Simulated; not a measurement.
# Quasiparticle gap of PtSe2/PtSe2 (aligned bilayer)

How far does one-shot GW move the PBE gap of PtSe2/PtSe2 (aligned bilayer)?

Method: PBE, then G0W0 on it, plane waves, PAW.

Most raw output is cut from this account.

In doubt: masses and optical values from hybrid runs of this build are listed as unsure (in some of the runs), which bears on the screening that GW takes from such a start.

## 1. The starting structure

The cell holds 6 atoms: 2 Pt and 4 Se. Cell: a = 3.740 Å, b = 3.740 Å, c = 43.900 Å, α = 90.0°, β = 90.0°, γ = 120.0°. It derives from Pt1Se2. Regions: layer 1 (PtSe2), 3 atoms (1 Pt and 2 Se); layer 2 (PtSe2), 3 atoms (1 Pt and 2 Se). Vacuum lies along c.

The start is a generated structure, not a measured one. In the band run's own cell and settings the largest force is 0.10 eV/Å. Spin-orbit coupling is left out unless a step names it. The Coulomb interaction is cut off across the vacuum.

## 2. Relaxation

The structure is relaxed first.

This step: DFT, PBE-D3(BJ), plane waves, PAW; PAW set soft_1.

Contents of input.yaml:

```yaml
crystal:
  lattice:
    - [3.74, 0.0, 0.0]
    - [-1.87, 3.2389350102, 0.0]
    - [0.0, 0.0, 43.9]
  atoms:
    - { symbol: Pt, position: [0.0, 0.0, 0.4348519362] }
    - { symbol: Se, position: [0.3333333333, 0.6666666667, 0.4646924829] }
    - { symbol: Se, position: [0.6666666667, 0.3333333333, 0.4050113895] }
    - { symbol: Pt, position: [0.3333333333, 0.6666666667, 0.5651480638] }
    - { symbol: Se, position: [0.6666666667, 0.3333333333, 0.5949886105] }
    - { symbol: Se, position: [0.0, 0.0, 0.5353075171] }
  periodic: [true, true, false]
kpoints:
  mp_grid: { grid: [6, 6, 1] }
hamiltonian:
  xc: pbe
  dispersion: d3bj
  pseudopotentials: { kind: paw, paw: { folder: soft_1 } }
scf:
  occupations: { method: fermi_dirac, width: 0.02 }
relax:
  f_tol: 0.01
  max_steps: 100
```

Launch:

```console
$ dft run input.yaml --threads 32 --pin off --max-ram 82944MiB --backend cuda --events-out ev --progress --plain --runs-dir out --devices 1 --max-vram 78GiB
```

It took 2.4 s on 1 × NVIDIA GB200 (shared by 2 runs) with 32 threads of Arm Neoverse V2, shared host; peak memory 1.1 GiB.

Relaxation path:

| step | energy less that of the first step (eV) | largest force component (eV/Å) |
| --- | --- | --- |
| 1 | 0.0000 | 0.0760 |
| 2 | 0.0031 | 0.0957 |
| 3 | -0.0071 | 0.1240 |
| 4 | -0.0091 | 0.0340 |
| 5 | -0.0093 | 0.0018 |

Relaxation step 2 was tried and not accepted.

The run keeps the 12 symmetry operations that it works with, so distortions that break them were not tested.

The atoms that moved most (Å):

| atom | dx | dy | dz | length |
| --- | --- | --- | --- | --- |
| Se5 | 0.000 | 0.000 | -0.099 | 0.099 |
| Se3 | 0.000 | 0.000 | 0.099 | 0.099 |
| Pt1 | 0.000 | 0.000 | 0.099 | 0.099 |
| Pt4 | 0.000 | 0.000 | -0.099 | 0.099 |
| Se6 | 0.000 | 0.000 | -0.090 | 0.090 |
| Se2 | 0.000 | 0.000 | 0.090 | 0.090 |

The relaxed structure:

```cif
data_structure
_symmetry_space_group_name_H-M 'P 1'
_symmetry_Int_Tables_number 1
_cell_length_a 3.7400
_cell_length_b 3.7400
_cell_length_c 43.9000
_cell_angle_alpha 90.000
_cell_angle_beta 90.000
_cell_angle_gamma 120.000
_cell_volume 531.79
loop_
_atom_site_label
_atom_site_type_symbol
_atom_site_fract_x
_atom_site_fract_y
_atom_site_fract_z
_atom_site_occupancy
Pt1 Pt 0.00000 0.00000 0.43710 1
Se2 Se 0.33333 0.66667 0.46674 1
Se3 Se 0.66667 0.33333 0.40727 1
Pt4 Pt 0.33333 0.66667 0.56290 1
Se5 Se 0.66667 0.33333 0.59273 1
Se6 Se 0.00000 0.00000 0.53326 1
```

## 3. Bands along the symmetry lines

Levels along a band path and on the mesh show where this functional puts the band edges.

This step: DFT, PBE, plane waves, PAW; PAW set soft_1.

The cell differs from the one that the last finished run ended in (c 43.900 → 39.500 Å).

Contents of input.yaml:

```yaml
crystal:
  lattice:
    - [3.74, 0.0, 0.0]
    - [-1.87, 3.2389350102, 0.0]
    - [0.0, 0.0, 39.5]
  atoms:
    - { symbol: Pt, position: [0.0, 0.0, 0.4300956978] }
    - { symbol: Se, position: [0.3333333333, 0.6666666667, 0.4630343396] }
    - { symbol: Se, position: [0.6666666667, 0.3333333333, 0.3969395353] }
    - { symbol: Pt, position: [0.3333333333, 0.6666666667, 0.5699043022] }
    - { symbol: Se, position: [0.6666666667, 0.3333333333, 0.6030604647] }
    - { symbol: Se, position: [0.0, 0.0, 0.5369656604] }
  periodic: [true, true, false]
kpoints:
  mp_grid: { grid: [6, 6, 1] }
  band_path:
    path:
      - [0, 0, 0]
      - [0.5, 0, 0]
      - [0.3333333333333, 0.3333333333333, 0]
      - [0, 0, 0]
    npoints: 10
hamiltonian:
  xc: pbe
  pseudopotentials: { kind: paw, paw: { folder: soft_1 } }
scf:
  occupations: { method: fermi_dirac, width: 0.02 }
  n_extra_bands: 6
output:
  eigenvalues: true
  forces: true
  stress: true
```

Run time: 1.7 s. Hardware: 1 × NVIDIA GB200 (shared by 2 runs) with 32 threads; peak memory 1.1 GiB.

This step gave:

```
filled bands                    : 50
gap                             : 0.6317 eV
valence top at                  : k = (0.067, 0.067, 0.000)
conduction bottom at            : k = (0.250, 0.000, 0.000)
least direct gap                : 1.071 eV
cell height                     : 39.5 Å
thickness between outer atoms   : 8.142 Å
ionisation potential (top face) : 5.145 eV
electron affinity (top face)    : 4.513 eV
```

Over mesh and path the gap is 0.632 eV, from k = (0.067, 0.067, 0.000) to k = (0.250, 0.000, 0.000). The least direct gap found is 1.071 eV, at k = (0.200, 0.000, 0.000). On the 6×6×1 mesh alone the same run gives 0.937 eV, so that mesh misses an edge of PBE: 0.937 − 0.632 = +0.305 eV.

The electronic bands at the labelled points (eV, zero at the top of the highest nominally filled band):

```csv
point,band 47,band 48,band 49,band 50,band 51,band 52,band 53,band 54
Γ,-0.69,-0.55,-0.55,-0.34,2.30,2.30,2.42,2.42
halfway,-1.05,-0.92,-0.89,-0.58,0.63,1.33,1.83,2.09
M,-2.49,-2.33,-2.18,-1.70,1.55,1.94,2.09,2.30
halfway,-1.92,-1.61,-1.59,-1.45,1.12,1.31,1.75,1.85
K,-1.60,-1.50,-1.49,-1.49,0.85,1.21,1.21,1.57
halfway,-1.41,-1.13,-0.68,-0.50,0.98,1.09,1.36,1.75
Γ,-0.69,-0.55,-0.55,-0.34,2.30,2.30,2.42,2.42
```

## 4. G0W0 on the 6×6×1 mesh

G0W0 replaces the xc potential by a self-energy built once from the orbitals of the start. Levels are corrected in the window of bands that the input names, at points of the mesh.

This step: G0W0 on PBE, plane waves, PAW; PAW set soft_1.

input.yaml, the sections that differ from step 3:

```yaml
kpoints:
  mp_grid: { grid: [6, 6, 1] }
scf:
  occupations: { method: fixed }
  convergence: { dr2_threshold: 1.0e-10 }
gw:
  n_empty_bands: 274
  ecut_chi: 52.0
  qp_bands: [v2, c2]
  qp_kpoints: band_edges
  screening: { model: contour_deformation }
# crystal, hamiltonian: as in step 3
# output: removed
```

It took 7.8 s on 1 × NVIDIA GB200 (shared by 2 runs) with 32 threads; peak memory 1.6 GiB; 23 s of CPU time.

Numbers from this step:

```
bands summed                                    : 324
plane waves in the screening matrix             : 395
q-points in the mesh                            : 36
G0W0 gap over the corrected points              : 1.446 eV
k of the valence top                            : 0, 0.1667, 0
k of the conduction bottom                      : 0.3333, 0.3333, 0
starting gap on the mesh                        : 0.9375 eV
Z at the valence top                            : 0.7192
Z at the conduction bottom                      : 0.7218
least direct G0W0 gap over the corrected points : 1.643 eV
```

Over 6 of 7 irreducible mesh points the G0W0 gap is 1.446 eV, from k = (0.000, 0.167, 0.000) to k = (0.333, 0.333, 0.000). The PBE gap of this run on the mesh is 0.937 eV. The two states that bound the G0W0 gap lie that far apart at the start, so the correction of the gap is 1.446 − 0.937 = +0.509 eV.

Labels follow the order of the start: v1 is the top filled band, c1 the lowest empty one; levels that stay degenerate share a row, the window can cut a multiplet, doubted levels are not marked in this list, bands outside the window were not corrected, and the list may be a part of the corrected levels. The levels before and after the correction (eV, zero at the valence-band top of each column):

```
           conduction bottom  valence top
Kohn-Sham               0.94         0.00
     G0W0               1.45         0.00
```

|  | level | occupation | energy (eV) |
| --- | --- | --- | --- |
| Kohn-Sham | (0 0.167 0) v2 | 2 | -0.518 |
| Kohn-Sham | (0 0.167 0) v1 | 2 | 0.000 |
| Kohn-Sham | (0 0.167 0) c1 | 0 | 1.108 |
| Kohn-Sham | (0 0.167 0) c2 | 0 | 1.403 |
| Kohn-Sham | (0.333 0.333 0) v2-v1 | 2 | -1.404 |
| Kohn-Sham | (0.333 0.333 0) c1 | 0 | 0.937 |
| Kohn-Sham | (0.333 0.333 0) c2 | 0 | 1.298 |
| G0W0 | (0 0.167 0) v2 | 2 | -0.562 |
| G0W0 | (0 0.167 0) v1 | 2 | 0.000 |
| G0W0 | (0 0.167 0) c1 | 0 | 1.643 |
| G0W0 | (0 0.167 0) c2 | 0 | 1.959 |
| G0W0 | (0.333 0.333 0) v2-v1 | 2 | -1.474 |
| G0W0 | (0.333 0.333 0) c1 | 0 | 1.446 |
| G0W0 | (0.333 0.333 0) c2 | 0 | 1.874 |

The parts of the quasiparticle energy for the two states that bound the G0W0 gap, in eV on the run's own scale (QP = start + Σx + Σc − Vxc, with Σc at the quasiparticle energy):

```
             edge                      k  band   start       Σx      Σc      Vxc      Z      QP
      valence top  (0.000, 0.167, 0.000)    50  −5.233  −18.918   1.666  −17.348  0.719  −5.138
conduction bottom  (0.333, 0.333, 0.000)    51  −4.296  −15.320  −2.560  −18.485  0.722  −3.692
```

## 5. Spin-orbit coupling in PBE

This run has two-component orbitals with spin-orbit coupling.

This step: DFT, PBE with spin-orbit coupling, plane waves, PAW; PAW set soft_1.

input.yaml, as its differences from that of step 4:

```diff
@@ -15,13 +15,23 @@
   mp_grid: { grid: [6, 6, 1] }
+  band_path:
+    path:
+      - [0.0, 0.0, 0.0]
+      - [0.5, 0.0, 0.0]
+      - [0.3333333333, 0.3333333333, 0.0]
+      - [0.0666666667, 0.0666666667, 0.0]
+      - [0.25, 0.0, 0.0]
+      - [0.2, 0.0, 0.0]
+    npoints: 1
 hamiltonian:
   xc: pbe
-  pseudopotentials: { kind: paw, paw: { folder: soft_1 } }
+  pseudopotentials: { kind: paw_fr, paw: { folder: soft_1 } }
 scf:
-  occupations: { method: fixed }
-  convergence: { dr2_threshold: 1.0e-10 }
-gw:
-  n_empty_bands: 274
-  ecut_chi: 52.0
-  qp_bands: [v2, c2]
-  qp_kpoints: band_edges
-  screening: { model: contour_deformation }
+  occupations: { method: fermi_dirac, width: 0.02 }
+  n_extra_bands: 12
+magnetization:
+  noncollinear: true
+  spin_orbit: true
+output:
+  eigenvalues: true
+  forces: true
+  stress: true
```

Wall time 2.3 s (1 × NVIDIA GB200 (shared by 2 runs) with 32 threads); peak memory 1.3 GiB; 11 s of CPU time.

Numbers from this step:

| Property | Result |
| --- | --- |
| gap | 0.6184 eV |
| valence top at | k = (0.067, 0.067, 0.000) |
| conduction bottom at | k = (0.250, 0.000, 0.000) |
| least direct gap | 1.012 eV |
| cell height | 39.5 Å |
| thickness between outer atoms | 8.142 Å |
| ionisation potential (top face) | 5.103 eV |
| electron affinity (top face) | 4.485 eV |

Over mesh and listed points the gap is 0.618 eV, from k = (0.067, 0.067, 0.000) to k = (0.250, 0.000, 0.000). The least direct gap found is 1.012 eV, at k = (0.200, 0.000, 0.000). On the 6×6×1 mesh alone the same run gives 0.901 eV, so that mesh misses an edge of PBE+SOC: 0.901 − 0.618 = +0.283 eV. PBE+SOC against PBE: 0.618 − 0.632 = −0.014 eV, with the same mesh, set of files (read in its fully relativistic form for the spin-orbit run) and cutoff, and both edges at the same k points. The spin-orbit run sees mesh and listed points alone, so its gap is an upper bound: the coupling can move an edge off these points, and the change over the zone, its sign included where it is small, is not known.

## 6. The runs together

Each gap is the least one over the points named; times are wall times on shared hosts, not benchmarks. A G0W0 time includes the run's own self-consistent start. Runs with listed points see these and the mesh alone, so an edge that moves elsewhere is missed.

```csv
level,mesh,"files, cutoff","bands summed, screening",points,gap (eV),valence top,conduction bottom,least direct gap (eV),time
PBE,6×6×1,"soft_1 PAW, 420 eV",-,mesh and path,0.632,"(0.067, 0.067, 0.000)","(0.250, 0.000, 0.000)",1.071,1.7 s
PBE+SOC,6×6×1,"soft_1 PAW, 420 eV",-,mesh and listed points,0.618,"(0.067, 0.067, 0.000)","(0.250, 0.000, 0.000)",1.012,2.3 s
G0W0@PBE,6×6×1,"soft_1 PAW, 420 eV","324, 52 eV",6 of 7 irreducible mesh points,1.446,"(0.000, 0.167, 0.000)","(0.333, 0.333, 0.000)",1.643,7.8 s
```

## 7. Summary of results

| Item | Value |
| --- | --- |
| PBE gap over mesh and path | 0.632 eV, from k = (0.067, 0.067, 0.000) to k = (0.250, 0.000, 0.000) |
| G0W0@PBE gap over 6 of 7 irreducible mesh points | 1.446 eV, from k = (0.000, 0.167, 0.000) to k = (0.333, 0.333, 0.000) |
| PBE+SOC gap over mesh and listed points | 0.618 eV |
| GW settings | 6×6×1 mesh, 274 empty bands, screening to 52 eV, PAW set soft_1 files |
| known limits | finite bands, screening cutoff and k mesh; no spin-orbit coupling in G0W0; no spin polarisation |

Over 6 of 7 irreducible mesh points the G0W0 gap is 1.446 eV, from k = (0.000, 0.167, 0.000) to k = (0.333, 0.333, 0.000). The PBE gap of this run on the mesh is 0.937 eV. The two states that bound the G0W0 gap lie that far apart at the start, so the correction of the gap is 1.446 − 0.937 = +0.509 eV. The valence state moves by −5.138 − (−5.233) = +0.095 eV and the conduction state by −3.692 − (−4.296) = +0.604 eV, on the run's own scale; how far single levels stand from their limit in bands is not shown. Over mesh and path, PBE puts the valence top at k = (0.067, 0.067, 0.000) and conduction bottom at k = (0.250, 0.000, 0.000), where no G0W0 correction was computed. The G0W0 gap over the whole zone is therefore not known from this run; at its settings it can only be equal to or under the 1.446 eV found, and no correction is carried over from another point. For the start itself the gap is 0.632 eV over mesh and path and 0.937 eV on the mesh of the G0W0 run. No second run with other bands and screening cutoff is shown, so the distance to the basis limit is not known. G0W0 on other starts in this series, not shown as steps and not all at these settings: 1.758 eV on HSE06 (6×6×1, soft_1 PAW, 177 bands, 31 eV). PBE+SOC against PBE: 0.618 − 0.632 = −0.014 eV, with the same mesh, set of files (read in its fully relativistic form for the spin-orbit run) and cutoff, and both edges at the same k points. The spin-orbit run sees mesh and listed points alone, so its gap is an upper bound: the coupling can move an edge off these points, and the change over the zone, its sign included where it is small, is not known. What spin-orbit coupling does to the G0W0 levels was not computed, so no sum with the G0W0 gap is formed. The G0W0 runs are scalar-relativistic. The runs have no spin polarisation, and the cell holds Pt; whether a magnetic state lies lower is not shown here. Where d states form a band edge, one-shot GW is known to depend on its start; the orbital character of the edges was not analysed here. No pair of G0W0 runs that differ in the mesh alone is shown (6×6×1 is a supercell whose nearest images lie 22 Å apart), so the error from the mesh is not known here. G0W0 is shown with one set of atomic data (soft_1 PAW), so the error from the files is not known here.

[Paths, hosts, dates, memory and timing lines, banners, echoed tables and standing remarks are left out of the program output.]

[Logs are printed without paths, hosts, clocks, repeated set-up lines and the standing remarks that a program may print on its own settings, such as how far it seeks lower states.]

[Runs of the session that timed out or met a known fault of the program may be left out.]

[Cells called generated may have been cut or substituted from an entry of the Crystallography Open Database or the Materials Project.]

[Hosts, paths, dates, database ids (printed as entryN), source tags and the programs' standing remarks are cut or masked in the printed files.]
